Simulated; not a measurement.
## Cu(100) / 4.0 Å vacuum / Rh(100) under bias

Do two unlike metals across vacuum rectify? Test case: Cu(100) / 4.0 Å vacuum / Rh(100).

Calculated with an electronic-structure code; plane-wave DFT, PBEsol, PAW files; density and current solved under bias between two reservoirs (Landauer), atoms on ideal sites; PAW set soft_1.

## Step 1: The starting structure

The cell holds 26 atoms: 14 Cu and 12 Rh. Its edges and angles: a = 2.556 Å, b = 2.556 Å, c = 64.648 Å, α = 90.0°, β = 90.0°, γ = 90.0°. It derives from Cu and Rh. Regions: left lead, 14 atoms (14 Cu); right lead, 12 atoms (12 Rh). Vacuum lies along c.

## Step 2: The bias sweep

The density is solved on a 8×8 mesh with one point along the slab's normal, since vacuum closes the cell; the transmission takes a finer 16×16 mesh, because tunnelling weighs small parts of the zone. The current is taken at 300 K, and the energy step of 0.036 eV resolves that Fermi function; the density is filled with the wider smearing of 0.1 eV, which the coarser mesh needs. The outer part of each lead acts as a reservoir. Both signs of the bias are run because the two electrodes differ.

input.yaml

```yaml
crystal:
  lattice:
    - [2.5561627297, 0.0, 0.0]
    - [0.0, 2.5561627297, 0.0]
    - [0.0, 0.0, 64.6481961498]
  atoms:
    - { symbol: Cu, position: [0.0, 0.0, 0.1082783499] }
    - { symbol: Cu, position: [0.5, 0.5, 0.1362370573] }
    - { symbol: Cu, position: [0.0, 0.0, 0.1641957646] }
    - { symbol: Cu, position: [0.5, 0.5, 0.192154472] }
    - { symbol: Cu, position: [0.0, 0.0, 0.2201131794] }
    - { symbol: Cu, position: [0.5, 0.5, 0.2480718868] }
    - { symbol: Cu, position: [0.0, 0.0, 0.2760305942] }
    - { symbol: Cu, position: [0.5, 0.5, 0.3039893016] }
    - { symbol: Cu, position: [0.0, 0.0, 0.331948009] }
    - { symbol: Cu, position: [0.5, 0.5, 0.3599067164] }
    - { symbol: Cu, position: [0.0, 0.0, 0.3878654238] }
    - { symbol: Cu, position: [0.5, 0.5, 0.4158241312] }
    - { symbol: Cu, position: [0.0, 0.0, 0.4437828386] }
    - { symbol: Cu, position: [0.5, 0.5, 0.471741546] }
    - { symbol: Rh, position: [0.5, 0.5, 0.5336148888] }
    - { symbol: Rh, position: [0.0, 0.0, 0.5661700489] }
    - { symbol: Rh, position: [0.5, 0.5, 0.5987252091] }
    - { symbol: Rh, position: [0.0, 0.0, 0.6312803692] }
    - { symbol: Rh, position: [0.5, 0.5, 0.6638355293] }
    - { symbol: Rh, position: [0.0, 0.0, 0.6963906894] }
    - { symbol: Rh, position: [0.5, 0.5, 0.7289458495] }
    - { symbol: Rh, position: [0.0, 0.0, 0.7615010097] }
    - { symbol: Rh, position: [0.5, 0.5, 0.7940561698] }
    - { symbol: Rh, position: [0.0, 0.0, 0.8266113299] }
    - { symbol: Rh, position: [0.5, 0.5, 0.85916649] }
    - { symbol: Rh, position: [0.0, 0.0, 0.8917216501] }
kpoints:
  mp_grid: { grid: [8, 8, 1] }
hamiltonian:
  xc: pbesol
  pseudopotentials: { kind: paw, paw: { folder: soft_1 }, xc_functional: pbe }
scf:
  occupations: { method: fermi_dirac, width: 0.1 }
  max_iter: 80
output:
  current_voltage:
    leads: [[6, 8], [19, 21]]
    bias: [0.8, -0.8, 1.6, -1.6]
    kmesh: [16, 16]
    de: 0.036
    electrode_ends: [13, 14]
  write_potential: true
  write_density: true
  volumetric_format: npy
  elf: true
```

Run with:

```bash
$ dft run input.yaml --threads 4 --pin off --max-ram 15360MiB --backend cpu --events-out ev --progress --plain --runs-dir out
```

Numbers of over 12 decimals in the logs are rounded to 6 here.

The log of the run:

```text
Engine: dft, aarch64-unknown-linux-gnu
Pseudopotentials: kind: paw
Pseudopotential: Cu, paw, valence charge 19, recommended cutoff 420 eV (normal), soft_1/Cu.paw
Pseudopotential: Rh, paw, valence charge 17, recommended cutoff 420 eV (normal), soft_1/Rh.paw
Functional definition: PBEsol
  exchange = pbesol_x
  correlation = pbesol_c
Crystal: 26 atoms, lattice volume = 422.409 Å³
Basis set: ecut = 420 eV, 8309 PW (Γ)
Bands: 282, of which v1, the nominal top of the filled ones, is band 235 counted from 1 (234 counted from 0)
Symmetry: 8 space group operations
Space group: P4mm (ITA 99), of the structure as read, at distance tolerance 7.5e-5 Å
k-points: 15 of 64
Non-local potential: Cu, projectors of the file, l = 0: 3, l = 1: 2, l = 2: 3, l = 3: 1
Non-local potential: Rh, projectors of the file, l = 0: 3, l = 1: 2, l = 2: 2, l = 3: 1
PAW form: soft (Blöchl's): semilocal exchange-correlation on the pseudo side does not see the compensation charge
PAW frozen core: Cu, regenerated for the run's functional, and the local potential with it (the file was generated under x = pbe(κ = 0.804, μ = 0.219515), c = pbe(β = 0.066725))
PAW frozen core: Rh, regenerated for the run's functional, and the local potential with it (the file was generated under x = pbe(κ = 0.804, μ = 0.219515), c = pbe(β = 0.066725))
PAW one-centre angular grid: Cu, 590 points (default); XC on 64 Gauss nodes
PAW one-centre angular grid: Rh, 590 points (default); XC on 64 Gauss nodes
Initial density: superposition of atomic densities (neutral atoms: chi_scale 0, normalization atom)
Initial wavefunctions: pseudopotential atomic-orbital guess
Functional: x = pbesol(κ = 0.804, μ = 0.123457), c = pbesol(β = 0.046)
SCF iter   1: F=—  HF=-168332.466897 eV  |F-HF|=—  |Δ(HF+E_count)|=         —  Δρ=3.65e-1  dr2=1.90e4  ethr=3.10e-3  ⟨swp⟩=5.7  Hψ=15183  notcnv=0  defer=179
preconditioner: auto → LDOS  [metal: Δε(μ)=0.002 eV  Ē_g=7.420 eV  σ=0.100 eV  W_gap=0.00  n_scr=164 (ndim 8)  ℏωp=29.2 eV  f_vac=0.199  D(μ)=63.53/eV (n_scr^D=950)  β→1.0]
SCF iter   2: F=—  HF=-168448.581709 eV  |F-HF|=—  |Δ(HF+E_count)|=    1.16e2  Δρ=3.68e-1  dr2=1.51e4  ethr=3.10e-3  ⟨swp⟩=4.1  Hψ=13433  notcnv=0  defer=333
SCF iter   3: F=—  HF=-168369.581674 eV  |F-HF|=—  |Δ(HF+E_count)|=    7.90e1  Δρ=2.35e-1  dr2=4.83e4  ethr=3.10e-3  ⟨swp⟩=3.8  Hψ=9813  notcnv=0  defer=474  recentre
SCF iter   4: F=—  HF=-168360.419951 eV  |F-HF|=—  |Δ(HF+E_count)|=    9.16e0  Δρ=2.45e-1  dr2=4.76e3  ethr=3.10e-3  ⟨swp⟩=2.3  Hψ=8302  notcnv=0  defer=403
SCF iter   5: F=—  HF=-168336.252746 eV  |F-HF|=—  |Δ(HF+E_count)|=    2.42e1  Δρ=4.82e-1  dr2=5.92e3  ethr=3.10e-3  ⟨swp⟩=4.3  Hψ=10953  notcnv=0  defer=422
SCF iter   6: F=—  HF=-168318.544987 eV  |F-HF|=—  |Δ(HF+E_count)|=    1.77e1  Δρ=1.12e-1  dr2=6.21e3  ethr=3.10e-3  ⟨swp⟩=3.8  Hψ=10289  notcnv=0  defer=316
SCF iter   7: F=—  HF=-168306.177936 eV  |F-HF|=—  |Δ(HF+E_count)|=    1.24e1  Δρ=7.02e-2  dr2=6.92e2  ethr=3.10e-3  ⟨swp⟩=2.2  Hψ=7191  notcnv=0  defer=313
SCF iter   8: F=—  HF=-168303.680129 eV  |F-HF|=—  |Δ(HF+E_count)|=    2.50e0  Δρ=2.51e-2  dr2=3.15e2  ethr=3.10e-3  ⟨swp⟩=2.0  Hψ=7302  notcnv=0  defer=349
SCF iter   9: F=—  HF=-168303.126579 eV  |F-HF|=—  |Δ(HF+E_count)|=   5.54e-1  Δρ=2.55e-2  dr2=3.05e1  ethr=3.10e-3  ⟨swp⟩=2.1  Hψ=5018  notcnv=0  defer=353
SCF iter  10: F=—  HF=-168303.390932 eV  |F-HF|=—  |Δ(HF+E_count)|=   2.64e-1  Δρ=3.52e-2  dr2=3.62e2  ethr=3.10e-3  ⟨swp⟩=2.2  Hψ=5541  notcnv=0  defer=350  recentre
[...]
SCF iter  14: F=—  HF=-168302.828140 eV  |F-HF|=—  |Δ(HF+E_count)|=   6.77e-3  Δρ=2.75e-3  dr2=7.39e-1  ethr=1.16e-4  ⟨swp⟩=2.0  Hψ=5166  notcnv=0  defer=353
SCF iter  15: F=—  HF=-168302.825571 eV  |F-HF|=—  |Δ(HF+E_count)|=   2.57e-3  Δρ=1.31e-3  dr2=1.45e-1  ethr=1.16e-4  ⟨swp⟩=1.2  Hψ=4709  notcnv=0  defer=351
[...]
SCF 1 converged in 23 iterations: F = -168302.825271 eV  dr2 = 5.80e-8
[...]
bias +0 V, iteration  1: dr2 1.25e-1 eV, mean Fermi level 13.9515 eV
bias +0 V, iteration  2: dr2 2.18e-2 eV, mean Fermi level 13.9512 eV
bias +0 V, iteration  3: dr2 2.39e-3 eV, mean Fermi level 13.9531 eV
bias +0 V, iteration  4: dr2 2.51e-3 eV, mean Fermi level 13.9535 eV
bias +0 V, iteration  5: dr2 3.07e-4 eV, mean Fermi level 13.9539 eV
bias +0 V, iteration  6: dr2 6.39e-5 eV, mean Fermi level 13.9543 eV
bias +0 V, iteration  7: dr2 1.02e-5 eV, mean Fermi level 13.9545 eV
bias +0 V, iteration  8: dr2 8.89e-7 eV, mean Fermi level 13.9547 eV
bias +0 V, iteration  9: dr2 1.48e-7 eV, mean Fermi level 13.9547 eV
bias +0 V, iteration 10: dr2 3.25e-8 eV, mean Fermi level 13.9547 eV
bias +0.8 V, iteration  1: dr2 7.60e2 eV, mean Fermi level 14.1978 eV
bias +0.8 V, iteration  2: dr2 3.26e2 eV, mean Fermi level 14.0883 eV
bias +0.8 V, iteration  3: dr2 1.11e1 eV, mean Fermi level 14.0183 eV
bias +0.8 V, iteration  4: dr2 1.94e0 eV, mean Fermi level 13.9569 eV
[...]
bias -1.6 V, iteration 11: dr2 6.51e-6 eV, mean Fermi level 13.9389 eV
bias -1.6 V, iteration 12: dr2 3.00e-6 eV, mean Fermi level 13.9389 eV
bias -1.6 V, iteration 13: dr2 1.21e-6 eV, mean Fermi level 13.9388 eV
bias -1.6 V, iteration 14: dr2 3.37e-7 eV, mean Fermi level 13.9388 eV
bias -1.6 V, iteration 15: dr2 3.91e-8 eV, mean Fermi level 13.9388 eV
transmission: 167 of 1665 steps passed
transmission: 333 of 1665 steps passed
[...]
transmission: 1800 of 1800 steps passed
WARN: The output density's exchange-correlation potential varies sharply where the density is thin. Do not read a vacuum level from v_tot or v_xc, or from such a field of the output density. On a cell that repeats whose density bears no net charge and no dipole along the vacuum's axis use v_es (v_loc + v_h of the components); under efield.dipole_correction with no amplitude use v_es + v_field, which holds any externa [...]
SCF converged after 23 iterations
Free energy (F): -168302.825271 eV
Harris-Foulkes:  -168302.825271 eV  (|F-HF|=5.71e-8)
Internal energy: -168301.938728 eV  (E = F + TS)
E sigma→0 (E₀):  -168302.382000 eV
Entropy (-TS):   -0.886544 eV (-34.098 meV/atom)
Fermi energy:    13.949748 eV
--- Per-component energies (eV) ---
  E_band       = -8456.657257
  E_kinetic    = 10111.055402
  E_local      = -1263195.488110  (includes V_loc(G=0)·N_el)
  E_nonlocal   = 16092.777186
  E_hartree    = 623320.192001
  E_xc         = -3361.652718
  E_vxc        = -4268.306097  (∫ρ·V_xc dr)
  E_paw        = -67387.390250  (= ΣΔE_a)
  E_vpaw       = -13837.206178  (= ΣTr[D̂ρ^β])
  E_aug_tail   = 0.016117  (compensation charges beyond the density's cutoff)
  E_ewald      = 516112.350400
  E_core_change = 6.201243  (= ΣΔE_core)
  E_smearing   = -0.886544  (= −TS)
  E_closure    = 0.000000  (closes the sum)
  Σ components = -168302.825271   (vs F -168302.825271, Δ=0.00e0)
--- Band table (eV; the first three rows and the last of 15) ---
  k-point 0: bands = [... 231 lower, 13.3466, 13.3466, 13.6549, 13.7518, 13.7518, 13.9220, 13.9668, 14.0364, ... 43 higher]
  k-point 1: bands = [... 231 lower, 13.1462, 13.1969, 13.4446, 13.4592, 13.6407, 13.6618, 13.7025, 13.7516, ... 43 higher]
  k-point 2: bands = [... 231 lower, 13.0422, 13.0531, 13.1786, 13.2146, 13.2161, 13.3492, 13.4244, 13.5844, ... 43 higher]
  k-point 14: bands = [... 231 lower, 15.7585, 15.8133, 15.8204, 15.9003, 15.9003, 16.1485, 16.1554, 16.4576, ... 43 higher]
--- Current–voltage curve ---
  leads      : [6, 8] from 7.00 to 30.50 and [19, 21] from 34.50 to 57.65 Å, reservoirs outside 21.95 and 42.92
  electrodes : end at 30.50 and 34.50 Å
  density    : 292 bands, filled at a thermal energy of 1.000e-1 eV; current at 300 K
  bias (V)   current (A)   every other point   every other energy   edges, levels   drop (V)   electrons moved   misfit (meV)   iterations
        +0      0.0000e0            0.0000e0             0.0000e0        0.0000e0     +0.000            0.00e0           71.8   10
      +0.8     1.4405e-5           1.3630e-5            1.4409e-5       2.1156e-8     +0.725           1.20e-2           82.6   14
      -0.8    -1.6462e-5          -1.6190e-5           -1.6423e-5       1.2650e-8     -0.710          -1.03e-2           47.5   12
      +1.6     2.8325e-5           2.7351e-5            2.8323e-5       3.1139e-8     +1.436           2.49e-2           84.0   24
      -1.6    -3.1231e-5          -3.1482e-5           -3.1211e-5       2.1228e-7     -1.415          -1.64e-2           45.9   15
  At 0 V the conductance is 1.9892e-5 S, 3.0444e14 S/m².
```

The job ended after 31 min (4 threads of Arm Neoverse V2, shared host; peak memory 3.9 GiB; 1.8 h of CPU time).

Numbers from this step:

- free energy: -168302.8253 eV
- energy at zero smearing: -168302.3820 eV
- Fermi energy: 13.95 eV
- conductance at 0 V: 3.04e14 S/m²
- conductance at 0 V per cell: 0.2567 G₀
- current at 0.8 V: 1.44e-5 A
- voltage drop at 0.8 V: 0.7247 V
- current at -0.8 V: -1.65e-5 A
- voltage drop at -0.8 V: -0.7097 V
- current at 1.6 V: 2.83e-5 A
- voltage drop at 1.6 V: 1.436 V
- current at -1.6 V: -3.12e-5 A
- voltage drop at -1.6 V: -1.415 V
- cell area: 6.534 Å²
- I/V at the lowest positive bias, per cell: 0.2324 G₀

Cell area 6.534 Å². Current through one cell, I against bias:

| bias (V) | current through one cell, I (μA) |
| --- | --- |
| -1.60 | -31.2 |
| -0.80 | -16.5 |
| 0.00 | 0 |
| 0.80 | 14.4 |
| 1.60 | 28.3 |

Curves for up to five of the biases; the window between the two Fermi levels is ±V/2. The transmission per spin, zone mean by energy, zero at the mean Fermi level; read off at these points:

```
energy (eV)    0 V  0.8 V  -0.8 V  1.6 V  -1.6 V
      -1.00      -      -       -  0.282   0.155
      -0.90      -      -       -  0.244   0.197
      -0.80      -      -       -  0.231   0.206
      -0.70      -      -       -  0.219   0.202
      -0.60      -  0.228   0.251  0.224   0.192
      -0.54      -  0.253   0.211  0.230   0.218
      -0.50      -  0.243   0.239  0.226   0.216
      -0.40      -  0.242   0.263  0.203   0.239
      -0.30      -  0.234   0.268  0.207   0.274
      -0.25  0.235  0.236   0.274  0.215   0.281
      -0.22  0.251  0.241   0.254  0.203   0.261
      -0.20  0.260  0.240   0.249  0.207   0.258
      -0.18  0.270  0.239   0.247  0.215   0.257
      -0.10  0.253  0.238   0.262  0.200   0.264
      -0.04  0.258  0.221   0.251  0.221   0.276
       0.00  0.255  0.215   0.259  0.221   0.281
       0.10  0.256  0.231   0.255  0.222   0.271
       0.14  0.256  0.235   0.282  0.222   0.260
       0.20  0.262  0.236   0.283  0.225   0.247
       0.22  0.264  0.235   0.281  0.227   0.243
       0.30      -  0.225   0.277  0.232   0.257
       0.40      -  0.239   0.276  0.241   0.243
       0.50      -  0.239   0.271  0.248   0.280
       0.54      -  0.241   0.275  0.251   0.279
       0.60      -  0.246   0.274  0.256   0.275
       0.70      -      -       -  0.263   0.266
       0.80      -      -       -  0.271   0.266
       0.90      -      -       -  0.279   0.276
       1.00      -      -       -  0.287   0.268
```

Open channels of the leads at 0 V, zone mean against energy, zero at the Fermi level:

```
energy (eV)  channels left  channels right
     -0.288          0.895            2.09
     -0.252          0.863            2.03
     -0.216          0.863            1.98
     -0.180          0.879            1.96
     -0.144          0.895            1.95
     -0.108          0.895            2.01
     -0.072          0.895            2.06
     -0.036          0.895            2.16
      0.000          0.926            2.16
      0.036          0.926            2.16
      0.072          0.926            2.28
      0.108          0.926            2.28
      0.144          0.926            2.24
      0.180          0.926            2.29
      0.216          0.926            2.21
      0.252          0.926            1.98
      0.288          0.926            1.77
```

The Hartree potential energy less that at 0 V, planar mean by z:

```csv
z (Å),0.8 V (eV),-0.8 V (eV),1.6 V (eV),-1.6 V (eV)
2.5,0.185,-0.177,0.378,-0.359
5.0,0.361,-0.352,0.730,-0.710
7.5,0.408,-0.403,0.816,-0.811
10.0,0.400,-0.396,0.802,-0.800
12.5,0.393,-0.387,0.784,-0.782
15.0,0.373,-0.362,0.742,-0.735
17.5,0.371,-0.362,0.727,-0.735
20.0,0.363,-0.356,0.708,-0.724
22.5,0.355,-0.343,0.699,-0.694
25.0,0.367,-0.361,0.716,-0.729
27.5,0.355,-0.349,0.693,-0.684
30.0,0.290,-0.312,0.598,-0.450
32.5,-0.0789,0.0580,-0.101,0.0755
35.0,-0.351,0.320,-0.709,0.621
37.5,-0.351,0.339,-0.705,0.642
40.0,-0.358,0.350,-0.715,0.683
42.5,-0.365,0.364,-0.730,0.710
45.0,-0.370,0.356,-0.743,0.706
47.5,-0.372,0.370,-0.745,0.738
50.0,-0.375,0.377,-0.747,0.757
52.5,-0.380,0.384,-0.758,0.771
55.0,-0.386,0.391,-0.770,0.781
57.5,-0.387,0.392,-0.772,0.783
60.0,-0.330,0.335,-0.657,0.673
62.5,-0.154,0.159,-0.302,0.318
```

Valence density in the ca plane at fractional y = 0.000, with atoms of Cu and Rh within 0.2 Å of it. It is the smooth field of the valence electrons, not physical close to the nuclei.

Ten steps, logarithmic in the rise over the least value, from '0' (0 e/Å³) to '9' (56 e/Å³), each cell a mean:
```
37862000013786200000000000000002466520000013
14531000001453100000000000000001344310000001
01110000000111000000000000000000122110010001
00000000000000000000000000011000011100011000
01100000000110000000000000011000111100011000
12321000001232100000000000000001234210000001
26751000002675100000000000000001456420000012
48972000014897200000000000000002566520000013
```
Columns run along c (16.0 Å, from fractional 0.38 to 0.63 of the cell), rows up along a (2.6 Å). Atoms in or near the plane, at fractional coordinates: Cu at (0.39, 0.00), Cu at (0.44, 0.00), Rh at (0.57, 0.00).

ELF in the ca plane at fractional y = 0.000, with atoms of Cu and Rh within 0.2 Å of it. It is the smooth field of the valence electrons, not physical close to the nuclei.

Ten even steps from '0' (0.05) to '9' (0.75), each cell a mean:
```
13621222211462123322100011222223799742222225
11111222221111123222100012222222577532222223
21112322332111233222100012332222244223222332
32223322333222332222100022332223222233222333
22123322332212232222100012332222233223222332
11112222321111233222100012222222366422222222
12311222211231123222100012222223688732222224
16931122211693123322100011222224899842212225
```
Columns run along c (16.0 Å, from fractional 0.38 to 0.63 of the cell), rows up along a (2.6 Å). Atoms in or near the plane, at fractional coordinates: Cu at (0.39, 0.00), Cu at (0.44, 0.00), Rh at (0.57, 0.00).

Electrostatic potential energy in the ca plane at fractional y = 0.000, with atoms of Cu and Rh within 0.2 Å of it. With pseudopotentials it is smooth inside the atoms' cores, unlike the true potential.

Ten even steps from '0' (-57 eV) to '9' (19 eV), each cell a mean:
```
51027999985102799999999999999997200269999985
74358999997435899999999999999998522489999997
98789999999878999999999999999999866799999998
99999999999999999999999999998999988999988999
98899999999889999999999999999999877899989999
85568999998556899999999999999998633689999998
52137999985113799999999999999997300279999996
40016999984001699999999999999996100169999985
```
Columns run along c (16.0 Å, from fractional 0.38 to 0.63 of the cell; values clipped at the 3rd and 97th percentile), rows up along a (2.6 Å). Atoms in or near the plane, at fractional coordinates: Cu at (0.39, 0.00), Cu at (0.44, 0.00), Rh at (0.57, 0.00).

The biased cycles converged, and the potential of a lead differs from one period to the next by at most 84 meV, more than the few hundredths of an eV wanted.

By hand: at 1.6 V the transmission averages 0.229 per spin between −V/2 and V/2, so I ≈ G0 T V = 7.748×10⁻⁵ S × 0.229 × 1.6 V = 2.8e-5 A, against 2.8e-5 A from the program's sum.

## Step 3: Differences of the sweep

This step: plane-wave DFT, PBEsol, PAW files; density and current solved under bias between two reservoirs (Landauer), differences of the sweep; PAW set soft_1.

Table of dI/dV by differences by bias:

| bias (V) | dI/dV by differences (G0 a cell) |
| --- | --- |
| -1.200 | 0.238 |
| -0.400 | 0.266 |
| 0.400 | 0.232 |
| 1.200 | 0.225 |

Rectification, by row:

```csv
|V| (V),I(+V) / |I(-V)|
0.8,0.875
1.6,0.907
```

## Step 4: Summary of results

```json
{
  "conductance at 0 V": "3.0e14 S/m²",
  "current density at -1.6 V": "-4.78e14 A/m²",
  "current density at -0.8 V": "-2.52e14 A/m²",
  "current density at 0.8 V": "2.20e14 A/m²",
  "current density at 1.6 V": "4.34e14 A/m²",
  "voltage drop at 1.6 V": "1.44 V"
}
```

What this shows: The junction passes 4.3e14 A/m² at 1.6 V and has a conductance of 3.0e14 S/m² at 0 V. With 0.26 G0 per surface cell the junction lies between tunnelling and contact. 89.7 % of the bias falls between the cuts in the two leads at 1.6 V, the rest at the reservoirs. From 0.8 to 1.6 V in size, I/V changes by a factor of 0.98 on the positive branch (near linear) and 0.95 on the negative one (near linear). At ±1.6 V the current is 1.1 times larger when the upper lead has the higher Fermi level, and the half mesh gives the same sense (1.2). The leads' potential fails to repeat by up to 84 meV, more than the few hundredths of an eV wanted. On every other k-point the current differs by up to 5.4 % (at 0.8 V), a sign, though no proof, that the mesh serves. Rh(100) is compressed by 4.9 % in plane to fit Cu(100), at its own atomic volume. 1 further run is left out: refused by the program, or repeats without effect or without named leads.

[Logs are printed without paths, hosts, clocks, repeated set-up lines and the standing remarks that a program may print on its own settings, such as how far it seeks lower states.]

[Hosts, paths, dates, database ids (printed as entryN), source tags and the programs' standing remarks are cut or masked in the printed files.]
